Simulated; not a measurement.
## C(110) slab, H on the bottom face (90 atoms): a reference run and its variants

The cell holds 90 atoms: 60 C and 30 H. Cell: a = 12.611 Å, b = 10.701 Å, c = 14.151 Å, α = 90.0°, β = 90.0°, γ = 90.0°. It derives from C (diamond-structure). Diamond-structure C (a = 3.567 Å), (110) slab of 2 atomic planes, 5 x 3 surface cells, H on the broken bonds of the bottom face, 12 Å of vacuum; displaced by a Gaussian of 0.02 Å. Regions: slab, 60 atoms (60 C); hydrogen, 30 atoms (30 H). Vacuum lies along c.

Geometry: as in the input.

Reference run: Kohn-Sham DFT, PBE+D4, PAW (set soft_2), plane waves, cutoff 420 eV, Γ point, gaussian smearing of 0.05 eV.

```
r.m.s. force component                           : 2.024 eV/Å
gap (highest filled to lowest empty level) : 0.6742 eV
SCF cycles                                       : 17
time                                             : 23 s on 4 threads of Arm Neoverse V2, shared host
```

In doubt: a hybrid run on one k-point (in some of the runs), which bears on gaps, levels and energies.

Q: Estimate how much each variant changes the results, and its time and memory.
- dispersion off
- functional HSE06+D4
- cutoff 200 eV
- functional r2SCAN+D4 (500 eV)
- isolated slab (cell lengthened by the program)
- cutoff 500 eV
- support functions high
- support functions low
- scf.mixing.algorithm = "anderson", scf.mixing.beta = 0.9 and scf.mixing.ndim = 2

Differences are against the plane-wave reference (Kohn-Sham DFT, PBE+D4, PAW (set soft_2), plane waves), whose r.m.s. force component is 2.02 eV/Å. Energies are set beside the reference only for runs with its functional, potentials and electron count. Times are for 4 threads of Arm Neoverse V2, shared host. The reference's time includes grids, which some other runs skip.

| run | Δ force, r.m.s. (meV/Å) | share of r.m.s. force (%) | Δ energy (meV/atom) | Δ gap (eV) | cycles | time | host memory (GiB) |
| --- | --- | --- | --- | --- | --- | --- | --- |
| reference | - | - | - | - | 17 | 23 s | 1.6 |
| dispersion off | 14.3 | 0.707 | - | 0 | 17 | 21 s | 1.6 |
| functional HSE06+D4 | 361 | 17.8 | - | 0.453 | 34 | 3.9 min | 3.5 |
| cutoff 200 eV | 750 | 37.1 | 1088 | -0.051 | 20 | 9.8 s | 0.70 |
| functional r2SCAN+D4 (500 eV) | 128 | 6.34 | - | 0.0355 | 18 | 73 s | 4.4 |
| isolated slab (cell lengthened by the program) | 18.7 | 0.922 | 3.38 | 0.0021 | 18 | 52 s | 2.9 |
| cutoff 500 eV | 3.44 | 0.17 | -2.70 | 1.0e-4 | 19 | 31 s | 2.0 |
| support functions high | 4.12 | 0.204 | -3.55 | 0 | 28 | 7.3 min | 6.1 |
| support functions low | 4.46 | 0.221 | -3.54 | 0 | 15 | 88 s | 2.9 |
| scf.mixing.algorithm = "anderson", scf.mixing.beta = 0.9 and scf.mixing.ndim = 2 | 0.017 | 9.0e-4 | 0 | 0 | 55 | 14 min | 1.7 |

Among the changes of functional, dispersion, potentials or spin set against this reference that can be judged, functional r2SCAN+D4 (500 eV) moves the forces most, by 128 meV/Å r.m.s. (6.3 %). Left aside here: functional HSE06+D4 (361 meV/Å). Among numerical settings the force difference runs from 0.017 meV/Å (scf.mixing.algorithm = "anderson", scf.mixing.beta = 0.9 and scf.mixing.ndim = 2) to 750 meV/Å (cutoff 200 eV). At 90 atoms the fastest of the runs at a preset level, support functions low, takes roughly 3.9 times the time of plane waves (whose run also made extra analyses, so the like-for-like ratio is larger), in 15 SCF cycles against 17. Differences between support functions and plane waves include what basis error the plane-wave run still has. The gap changes by +0.45 eV with HSE06 (besides, the parameters of the dispersion term change with the functional). The slab bears a dipole and has periodic images along its normal, so a spurious field crosses the vacuum. The main run has no spin polarisation, so any moments at edges, vacancies or dangling bonds can't form in it.

[Logs are printed without paths, hosts, clocks, repeated set-up lines and the standing remarks that a program may print on its own settings, such as how far it seeks lower states.]

[Hosts, paths, dates, database ids (printed as entryN), source tags and the programs' standing remarks are cut or masked in the printed files.]
